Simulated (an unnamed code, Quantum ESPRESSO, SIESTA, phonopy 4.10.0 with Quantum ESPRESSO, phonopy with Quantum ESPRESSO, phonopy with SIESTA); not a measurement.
**TlSnH3 (Pm-3m): converging finite-displacement phonons**

Wanted: convergence of finite-displacement phonons of TlSnH3 (Pm-3m).

Main program and level: Quantum ESPRESSO 7.5; DFT LDA, scalar-relativistic, plane waves, JTH PAW pseudopotentials (first level).

The structure was built from a prototype and need not be the compound's stable phase.

**1. Starting point**

Symmetry: Pm-3m, No. 221, cubic system. Conventional cell: a = 4.802 Å, b = 4.802 Å, c = 4.802 Å, α = 90.00°, β = 90.00°, γ = 90.00°. Nearest to Tl lie 12 H at 3.40 Å. Nearest to Sn lie 6 H at 2.40 Å. Nearest to H lie 2 Sn at 2.40 Å. Farther neighbours are not listed.

**2. A first look**

A cheap run with smearing and empty bands tells whether the crystal has a gap, which sets the smearing width and the k meshes later on.

This step: DFT LDA, scalar-relativistic, plane waves, PAW; PAW set soft_1 (unnamed code).

The input, input.yaml:

```yaml
crystal:
  lattice:
    - [4.802, 0.0, 0.0]
    - [0.0, 4.802, 0.0]
    - [0.0, 0.0, 4.802]
  atoms:
    - { symbol: Tl, position: [0.0, 0.0, 0.0] }
    - { symbol: Sn, position: [0.5, 0.5, 0.5] }
    - { symbol: H, position: [0.5, 0.5, 0.0] }
    - { symbol: H, position: [0.5, 0.0, 0.5] }
    - { symbol: H, position: [0.0, 0.5, 0.5] }
kpoints:
  mp_grid: { grid: [4, 4, 4] }
hamiltonian:
  xc: lda
  pseudopotentials: { kind: paw, paw: { folder: soft_1 }, xc_functional: pbe }
scf:
  occupations: { method: gaussian, width: 0.1 }
output:
  forces: true
  stress: true
  eigenvalues: true
```

The run is started by

```sh
> dft run input.yaml --threads 4 --pin off --max-ram 9216MiB --backend cpu --events-out ev --progress --plain --runs-dir out
```

Numbers of over 12 decimals in the logs are rounded to 6 here.

Output:

```text
Engine: dft, aarch64-unknown-linux-gnu
Pseudopotentials: kind: paw
Pseudopotential: Tl, paw, valence charge 13, recommended cutoff 420 eV (normal), soft_1/Tl.paw
Pseudopotential: Sn, paw, valence charge 14, recommended cutoff 420 eV (normal), soft_1/Sn.paw
Pseudopotential: H, paw, valence charge 1, recommended cutoff 420 eV (normal), soft_1/H.paw
Functional definition: SPW92
  exchange = slater_x
  correlation = pw_c
Crystal: 5 atoms, lattice volume = 110.730 Å³
Basis set: ecut = 420 eV, 2109 PW (Γ)
Bands: 20, of which v1, the nominal top of the filled ones, is band 15 counted from 1 (14 counted from 0)
Symmetry: 48 space group operations
Space group: Pm-3m (ITA 221), of the structure as read, at distance tolerance 4.8e-5 Å
k-points: 10 of 64
Non-local potential: Tl, projectors of the file, l = 0: 2, l = 1: 2, l = 2: 2, l = 3: 1
Non-local potential: Sn, projectors of the file, l = 0: 2, l = 1: 2, l = 2: 2, l = 3: 1
[...]
--- Forces (eV/Å), atoms counted from 1 ---
  atom   1  Tl     0.00000000     0.00000000     0.00000000
  atom   2  Sn     0.00000000    -0.00000000    -0.00000000
  atom   3  H     -0.00000000    -0.00000000     0.00000000
  atom   4  H     -0.00000000     0.00000000    -0.00000000
  atom   5  H      0.00000000    -0.00000000    -0.00000000
  max |Σ_I F_I| component: 7.95e-30 eV/Å
--- Stress (GPa, compression-positive) ---
       -7.248452      -0.000000       0.000000
        0.000000      -7.248452       0.000000
        0.000000       0.000000      -7.248452
  P = ⅓ Tr σ = -7.2485 GPa (-72.485 kbar)
--- Band table (eV; the first three rows and the last of 10) ---
  k-point 0: bands = [... 11 lower, -1.4641, 2.3133, 2.3133, 3.7496, 3.7496, 3.7496, 5.9272, 7.8305, ... 1 higher]
  k-point 1: bands = [... 11 lower, -1.8906, 1.1922, 2.3607, 4.1002, 4.1002, 4.4823, 5.9596, 7.1050, ... 1 higher]
  k-point 2: bands = [... 11 lower, -2.7249, 1.0012, 2.4105, 3.5515, 4.6918, 4.6918, 6.1553, 6.1553, ... 1 higher]
  k-point 9: bands = [... 11 lower, -1.7805, 0.2808, 0.2808, 0.2808, 4.0538, 4.0538, 4.0538, 10.1199, ... 1 higher]
[key lines of the parts left out:]
SCF converged after 8 iterations
Free energy (F): -17071.303638 eV
Fermi energy:    4.045599 eV
```

It took 0.7 s on 4 threads of Arm Neoverse V1, shared host; peak memory 0.34 GiB.

Numbers from this step:

```yaml
pressure: -7.248 GPa
volume_per_atom: 22.15 Å³
gap_on_the_k_mesh: 0 eV
```

No gap opens on this mesh, so smearing is kept; the start stands at -7.2 GPa.

**3. The level's own cell, Quantum ESPRESSO LDA**

A level has its own equilibrium cell, which is sought here; levels that aren't relaxed below take the first one's cell. Plane waves with JTH PAW potentials: the basis doesn't move with the atoms and converges with the cutoff.

This step: DFT LDA, scalar-relativistic, plane waves, JTH PAW pseudopotentials (Quantum ESPRESSO 7.5).

The input, relax.py:

```python
import os
import numpy as np
from ase.io import read, write
from ase.calculators.espresso import Espresso, EspressoProfile
from ase.constraints import FixSymmetry
from ase.optimize import BFGS
from ase.filters import FrechetCellFilter

def calculator(label):
    return Espresso(profile=EspressoProfile(command='mpirun -n 4 pw.x -nk 4', pseudo_dir=os.path.abspath('pseudo')), directory=label,
                    pseudopotentials={'Tl': 'Tl.upf', 'Sn': 'Sn.upf', 'H': 'H.upf'}, kpts=(8, 8, 8),
                    input_data=dict(ecutwfc=54.0, ecutrho=270.0, occupations='smearing', smearing='fd', degauss=0.00735, conv_thr=1e-10,
                                    mixing_beta=0.7, electron_maxstep=200, tprnfor=True, tstress=True, disk_io='none'))

atoms = read('POSCAR')
atoms.set_constraint(FixSymmetry(atoms, symprec=1e-3))
atoms.calc = calculator('relax')
opt = BFGS(FrechetCellFilter(atoms), trajectory='relax.traj')
if not opt.run(fmax=0.002, steps=80):
    raise RuntimeError('relaxation not converged')
print('cell', atoms.cell.cellpar().round(4), 'volume per atom', round(atoms.get_volume() / len(atoms), 4))
```

The input, POSCAR:

```
Tl Sn H 
 1.0000000000000000
     4.8019999999999996    0.0000000000000000    0.0000000000000000
     0.0000000000000000    4.8019999999999996    0.0000000000000000
     0.0000000000000000    0.0000000000000000    4.8019999999999996
 Tl  Sn  H  
   1   1   3
Direct
  0.0000000000000000  0.0000000000000000  0.0000000000000000
  0.5000000000000000  0.5000000000000000  0.5000000000000000
  0.5000000000000000  0.5000000000000000  0.0000000000000000
  0.5000000000000000  0.0000000000000000  0.5000000000000000
  0.0000000000000000  0.5000000000000000  0.5000000000000000
```

The run is started by

```sh
> python relax.py
```

Output:

```text
[clock times left out]
Step          Energy          fmax
BFGS:    0   -17000.239996        1.058403
BFGS:    1   -17000.286108        1.047354
BFGS:    2   -17000.844007        0.878826
BFGS:    3   -17001.279858        0.637000
BFGS:    4   -17001.547394        0.315085
BFGS:    5   -17001.593051        0.105877
BFGS:    6   -17001.605399        0.012566
BFGS:    7   -17001.604908        0.000051
cell [ 4.1192  4.1192  4.1192 90.     90.     90.    ] volume per atom 13.9788
```

Step by step:

```
step  energy less that of the first step (eV)  volume (Å³)
   1                                   0.0000       110.73
   2                                  -0.0461       109.73
   3                                  -0.6040        97.32
   4                                  -1.0399        86.32
   5                                  -1.3074        76.56
   6                                  -1.3531        68.07
   7                                  -1.3654        70.11
   8                                  -1.3649        69.89
```

| cell as run | before | after | change |
| --- | --- | --- | --- |
| a (Å) | 4.802 | 4.119 | -14.2 % |
| b (Å) | 4.802 | 4.119 | -14.2 % |
| c (Å) | 4.802 | 4.119 | -14.2 % |
| volume (Å³/atom) | 22.15 | 13.98 | -36.9 % |

Final coordinates:

```xyz
5
Lattice="4.1192 0.0000 0.0000 0.0000 4.1192 0.0000 0.0000 0.0000 4.1192" Properties=species:S:1:pos:R:3 pbc="T T T"
Tl    0.0000    0.0000    0.0000
Sn    2.0596    2.0596    2.0596
H     2.0596    2.0596    0.0000
H     2.0596    0.0000    2.0596
H     0.0000    2.0596    2.0596
```

Numbers from this step:

- volume per atom: 13.98 Å³

The cutoff is raised for this step, since the stress converges more slowly than the forces and a low one would shrink the cell.

**4. Displaced cells, Quantum ESPRESSO LDA (own cell)**

At the zone centre all cells move alike, so single atoms of the unit cell are moved, by 0.02 Å along the few directions that symmetry leaves unlike. A plane-wave run of another program serves as the yardstick of the series.

The input, forces.py:

```python
import os
import numpy as np
from ase.io import read, write
from ase.calculators.espresso import Espresso, EspressoProfile
from glob import glob

def calculator(label):
    return Espresso(profile=EspressoProfile(command='mpirun -n 4 pw.x -nk 4', pseudo_dir=os.path.abspath('pseudo')), directory=label,
                    pseudopotentials={'Tl': 'Tl.upf', 'Sn': 'Sn.upf', 'H': 'H.upf'}, kpts=(8, 8, 8),
                    input_data=dict(ecutwfc=40.0, ecutrho=200.0, occupations='smearing', smearing='fd', degauss=0.00735, conv_thr=1e-10,
                                    mixing_beta=0.7, electron_maxstep=200, tprnfor=True, tstress=False, disk_io='none'))

forces = []
for name in sorted(glob('POSCAR-*')):
    atoms = read(name, format='vasp')
    atoms.calc = calculator(name.replace('POSCAR', 'disp'))
    forces.append(atoms.get_forces())
    print(name, 'energy', round(atoms.get_potential_energy(), 6), 'eV  largest force', round(float(abs(forces[-1]).max()), 5), 'eV/A', flush=True)
np.save('forces.npy', np.array(forces))
```

The input, POSCAR:

```
Tl Sn H 
 1.0000000000000000
     4.1192020999999981    0.0000000000000000    0.0000000000000000
     0.0000000000000000    4.1192020999999981    0.0000000000000000
     0.0000000000000000    0.0000000000000000    4.1192020999999981
 Tl  Sn  H  
   1   1   3
Direct
  0.0000000000000000  0.0000000000000000  0.0000000000000000
  0.5000000000000000  0.5000000000000000  0.5000000000000000
  0.5000000000000000  0.5000000000000000  0.0000000000000000
  0.5000000000000000  0.0000000000000000  0.5000000000000000
  0.0000000000000000  0.5000000000000000  0.5000000000000000
```

The input, displace.py:

```python
import phonopy
from phonopy.interface.calculator import read_crystal_structure, write_supercells_with_displacements

cell, info = read_crystal_structure('POSCAR', interface_mode='vasp')
ph = phonopy.Phonopy(cell, supercell_matrix=[1, 1, 1], primitive_matrix='P')
ph.generate_displacements(distance=0.02)
write_supercells_with_displacements('vasp', ph.supercell, ph.supercells_with_displacements)
ph.save('phonopy_disp.yaml')
print(len(ph.supercells_with_displacements), 'displaced supercells of', len(ph.supercell), 'atoms')
```

The run is started by

```sh
> python displace.py
> python forces.py
```

Output:

```text
POSCAR-001 energy -17001.554805 eV  largest force 0.02618 eV/A
POSCAR-002 energy -17001.55469 eV  largest force 0.03753 eV/A
POSCAR-003 energy -17001.555057 eV  largest force 0.00772 eV/A
```

The largest force components lie between 0.0077 and 0.038 eV/Å. The forces are taken at 40 Ry, well under the cutoff of the relaxation, so they carry a larger basis error.

**5. Force constants by phonopy, Quantum ESPRESSO LDA (own cell)**

Forces over shifts give the constants, symmetry fills in the rest, and the drift of the forces is removed so that the acoustic modes vanish at Γ.

The input, phonons.py:

```python
import numpy as np
import phonopy

ph = phonopy.load('phonopy_disp.yaml', produce_fc=False, is_nac=False)
f = np.load('forces.npy')
ph.forces = f - f.mean(axis=1, keepdims=True)
ph.produce_force_constants()
ph.symmetrize_force_constants()
ph.run_qpoints([[0, 0, 0]])
print('THz', np.round(ph.qpoints.frequencies[0], 3))
ph.set_irreps([0, 0, 0], degeneracy_tolerance=0.05)
ph.show_irreps()
```

The run is started by

```sh
> python phonons.py
```

Output:

```text
THz [-10.647 -10.647 -10.647  -0.     -0.      0.      2.056   2.056   2.056
  11.144  11.144  11.144  11.9    11.9    11.9  ]

-------------------------------
  Irreducible representations
-------------------------------
q-point: [0. 0. 0.]
Point group: m-3m
Point group at q-point: m-3m

Original rotation matrices:

     1         2         3         4         5         6
 --------  --------  --------  --------  --------  --------
  1  0  0  -1  0  0   0 -1  0   0  1  0  -1  0  0   1  0  0
  0  1  0   0 -1  0   1  0  0  -1  0  0   0 -1  0   0  1  0
  0  0  1   0  0 -1   0  0  1   0  0 -1   0  0  1   0  0 -1

     7         8         9        10        11        12
 --------  --------  --------  --------  --------  --------
  0  1  0   0 -1  0   1  0  0  -1  0  0   0 -1  0   0  1  0
 -1  0  0   1  0  0   0 -1  0   0  1  0  -1  0  0   1  0  0
  0  0  1   0  0 -1   0  0 -1   0  0  1   0  0 -1   0  0  1

    13        14        15        16        17        18
 --------  --------  --------  --------  --------  --------
 -1  0  0   1  0  0   0  1  0   0 -1  0   0  0  1   0  0 -1
  0  1  0   0 -1  0   1  0  0  -1  0  0   1  0  0  -1  0  0
  0  0 -1   0  0  1   0  0 -1   0  0  1   0  1  0   0 -1  0

    19        20        21        22        23        24
 --------  --------  --------  --------  --------  --------
  0  0  1   0  0 -1   0  0  1   0  0 -1   0  0  1   0  0 -1
  0 -1  0   0  1  0  -1  0  0   1  0  0   0  1  0   0 -1  0
  1  0  0  -1  0  0   0 -1  0   0  1  0  -1  0  0   1  0  0

    25        26        27        28        29        30
 --------  --------  --------  --------  --------  --------
  0  0 -1   0  0  1   0  0 -1   0  0  1   0  0 -1   0  0  1
  1  0  0  -1  0  0   0 -1  0   0  1  0  -1  0  0   1  0  0
  0 -1  0   0  1  0  -1  0  0   1  0  0   0  1  0   0 -1  0

    31        32        33        34        35        36
 --------  --------  --------  --------  --------  --------
  0  0 -1   0  0  1   0  1  0   0 -1  0   1  0  0  -1  0  0
[...]
37        38        39        40        41        42
 --------  --------  --------  --------  --------  --------
[...]
43        44        45        46        47        48
 --------  --------  --------  --------  --------  --------
[...]
Transformation matrix:

 1.000  0.000  0.000
 0.000  1.000  0.000
 0.000  0.000  1.000

Rotation matrices after transformation matrix:

     E         i        C4        S4       C4^2       sgh
 --------  --------  --------  --------  --------  --------
[...]
C4        S4       C4^2       sgh       C2        sgd
 --------  --------  --------  --------  --------  --------
[...]
C4^2       sgh       C2        sgd       C3        S6
 --------  --------  --------  --------  --------  --------
[...]
C2        sgd       C3        S6        C4        S4
 --------  --------  --------  --------  --------  --------
[...]
C3        S6        C2        sgd       C3        S6
 --------  --------  --------  --------  --------  --------
[...]
C4        S4        C3        S6        C4        S4
 --------  --------  --------  --------  --------  --------
[...]
0  1  0   0 -1  0   0  0  1   0  0 -1   0  0  1   0  0 -1
  1  0  0  -1  0  0   1  0  0  -1  0  0   0 -1  0   0  1  0

    C3        S6        C2        sgd       C3        S6
 --------  --------  --------  --------  --------  --------
  0 -1  0   0  1  0  -1  0  0   1  0  0   0 -1  0   0  1  0
  0  0  1   0  0 -1   0  0  1   0  0 -1   0  0 -1   0  0  1
 -1  0  0   1  0  0   0  1  0   0 -1  0   1  0  0  -1  0  0

    C2        sgd       C3        S6        C4        S4
 --------  --------  --------  --------  --------  --------
 -1  0  0   1  0  0   0  1  0   0 -1  0   1  0  0  -1  0  0
  0  0 -1   0  0  1   0  0 -1   0  0  1   0  0 -1   0  0  1
  0 -1  0   0  1  0  -1  0  0   1  0  0   0  1  0   0 -1  0

Character table:

  1 ( -10.647): T1u
    ( 3,   0.0) ( 3, 180.0) ( 1,   0.0) ( 1, 180.0) ( 1, 180.0) ( 1,   0.0)
    ( 1,   0.0) ( 1, 180.0) ( 1, 180.0) ( 1,   0.0) ( 1, 180.0) ( 1,   0.0)
    ( 1, 180.0) ( 1,   0.0) ( 1, 180.0) ( 1,   0.0) ( 0,   0.0) ( 0,   0.0)
    ( 1, 180.0) ( 1,   0.0) ( 0,   0.0) ( 0,   0.0) ( 1,   0.0) ( 1, 180.0)
    ( 0,   0.0) ( 0,   0.0) ( 1, 180.0) ( 1,   0.0) ( 0,   0.0) ( 0,   0.0)
    ( 1,   0.0) ( 1, 180.0) ( 0,   0.0) ( 0,   0.0) ( 1,   0.0) ( 1, 180.0)
    ( 0,   0.0) ( 0,   0.0) ( 1, 180.0) ( 1,   0.0) ( 0,   0.0) ( 0,   0.0)
    ( 1, 180.0) ( 1,   0.0) ( 0,   0.0) ( 0,   0.0) ( 1,   0.0) ( 1, 180.0)

  4 (  -0.000): T1u
    ( 3,   0.0) ( 3, 180.0) ( 1,   0.0) ( 1, 180.0) ( 1, 180.0) ( 1,   0.0)
    ( 1,   0.0) ( 1, 180.0) ( 1, 180.0) ( 1,   0.0) ( 1, 180.0) ( 1,   0.0)
    ( 1, 180.0) ( 1,   0.0) ( 1, 180.0) ( 1,   0.0) ( 0,   0.0) ( 0,   0.0)
    ( 1, 180.0) ( 1,   0.0) ( 0,   0.0) ( 0,   0.0) ( 1,   0.0) ( 1, 180.0)
    ( 0,   0.0) ( 0,   0.0) ( 1, 180.0) ( 1,   0.0) ( 0,   0.0) ( 0,   0.0)
    ( 1,   0.0) ( 1, 180.0) ( 0,   0.0) ( 0,   0.0) ( 1,   0.0) ( 1, 180.0)
    ( 0,   0.0) ( 0,   0.0) ( 1, 180.0) ( 1,   0.0) ( 0,   0.0) ( 0,   0.0)
    ( 1, 180.0) ( 1,   0.0) ( 0,   0.0) ( 0,   0.0) ( 1,   0.0) ( 1, 180.0)

  7 (   2.056): T1u
[...]
10 (  11.144): T1u
[...]
13 (  11.900): T2u
    ( 3,   0.0) ( 3, 180.0) ( 1, 180.0) ( 1,   0.0) ( 1, 180.0) ( 1,   0.0)
    ( 1, 180.0) ( 1,   0.0) ( 1, 180.0) ( 1,   0.0) ( 1,   0.0) ( 1, 180.0)
    ( 1, 180.0) ( 1,   0.0) ( 1,   0.0) ( 1, 180.0) ( 0,   0.0) ( 0,   0.0)
    ( 1,   0.0) ( 1, 180.0) ( 0,   0.0) ( 0,   0.0) ( 1, 180.0) ( 1,   0.0)
    ( 0,   0.0) ( 0,   0.0) ( 1,   0.0) ( 1, 180.0) ( 0,   0.0) ( 0,   0.0)
    ( 1, 180.0) ( 1,   0.0) ( 0,   0.0) ( 0,   0.0) ( 1, 180.0) ( 1,   0.0)
    ( 0,   0.0) ( 0,   0.0) ( 1,   0.0) ( 1, 180.0) ( 0,   0.0) ( 0,   0.0)
    ( 1,   0.0) ( 1, 180.0) ( 0,   0.0) ( 0,   0.0) ( 1, 180.0) ( 1,   0.0)
```

Worked out from the results:

| Quantity | Value |
| --- | --- |
| highest optical zone-centre mode (no LO-TO term) | 396.9 cm⁻¹ |
| lowest optical zone-centre mode | -355.2 cm⁻¹ |

No LO-TO term; unit eigenvectors of the mass-weighted matrix. Modes at Γ, with each element's share of the kinetic energy (negative means imaginary):

```csv
mode,frequency (cm⁻¹),symmetry,Tl %,Sn %,H %
1,-355.2,T1u,0,1,99
2,-355.2,T1u,0,1,99
3,-355.2,T1u,0,1,99
4,0.0,T1u,63,36,1
5,0.0,T1u,63,36,1
6,0.0,T1u,63,36,1
7,68.6,T1u,37,62,1
8,68.6,T1u,37,62,1
9,68.6,T1u,37,62,1
10,371.7,T1u,0,1,99
11,371.7,T1u,0,1,99
12,371.7,T1u,0,1,99
13,396.9,T2u,0,0,100
14,396.9,T2u,0,0,100
15,396.9,T2u,0,0,100
```

Displacements in mode 1 (-355.2 cm⁻¹), the largest set to 1:
```
Tl1  0.00  0.00  0.00
Sn2 -0.01  0.00  0.00
H3   0.00  0.00  0.00
H4   0.00  0.00  0.00
H5   1.00  0.00  0.00
```

Displacements in mode 12 (371.7 cm⁻¹), the largest set to 1:
```
Tl1  0.00  0.00  0.00
Sn2 -0.02  0.00  0.00
H3   1.00  0.00  0.00
H4   1.00  0.00  0.00
H5   0.00  0.00  0.00
```

The lowest optical mode at Γ is imaginary, 355i cm⁻¹.

**6. Displaced cells, energy shift 0.001 Ry**

The energy shift sets how far the orbitals reach: a small one means longer, softer and dearer orbitals. Strictly confined atomic orbitals (DZ) keep the basis small; forces then carry an error of the basis and a ripple from the real-space grid.

This step: DFT LDA, numerical atomic orbitals (DZ), PseudoDojo norm-conserving pseudopotentials converted to PSML (SIESTA 5.4.2).

The input, forces.py:

```python
import os
import numpy as np
from ase.io import read, write
from ase.units import Rydberg
from ase.calculators.siesta import Siesta
from ase.calculators.siesta.parameters import Species
from glob import glob

def calculator(label):
    return Siesta(label='siesta', directory=label, command='mpirun -n 4 siesta < PREFIX.fdf > PREFIX.out', xc='PW92', basis_set='DZ',
                  energy_shift=0.001 * Rydberg, mesh_cutoff=800 * Rydberg, spin='non-polarized', pseudo_path=os.path.abspath('pseudo'), symlink_pseudos=True,
                  species=[Species(symbol=e, basis_set='DZ', pseudopotential=e + '.psml') for e in ['Tl', 'Sn', 'H']],
                  fdf_arguments={'kgrid.MonkhorstPack': ['10 0 0 0.0', '0 10 0 0.0', '0 0 10 0.0'], 'SCF.DM.Tolerance': 1e-6, 'MaxSCFIterations': 200, 'SCF.MustConverge': True,
                                 'ElectronicTemperature': '0.1 eV', 'SCF.Mixer.Weight': 0.2, 'SCF.Mixer.History': 8, 'Diag.ParallelOverK': True,
                                 'Grid.CellSampling': ['0.5 0.5 0.0', '0.5 0.0 0.5', '0.0 0.5 0.5']})

forces = []
for name in sorted(glob('POSCAR-*')):
    atoms = read(name, format='vasp')
    atoms.calc = calculator(name.replace('POSCAR', 'disp'))
    forces.append(atoms.get_forces())
    print(name, 'energy', round(atoms.get_potential_energy(), 6), 'eV  largest force', round(float(abs(forces[-1]).max()), 5), 'eV/A', flush=True)
np.save('forces.npy', np.array(forces))
```

POSCAR is that of step 4.

displace.py is that of step 4.

The run is started by

```sh
> python displace.py
> python forces.py
```

Output:

```text
POSCAR-001 energy -3833.393742 eV  largest force 0.03158 eV/A
POSCAR-002 energy -3833.393496 eV  largest force 0.05021 eV/A
POSCAR-003 energy -3833.394014 eV  largest force 0.00629 eV/A
```

The largest force components lie between 0.0063 and 0.050 eV/Å.

(Continued in part 2 of 3.)

[Host names and launcher messages were left out of these logs when they were recorded.]

[Logs are printed without paths, hosts, clocks, repeated set-up lines and the standing remarks that a program may print on its own settings, such as how far it seeks lower states.]

[Hosts, paths, dates, database ids (printed as entryN), source tags and the programs' standing remarks are cut or masked in the printed files.]
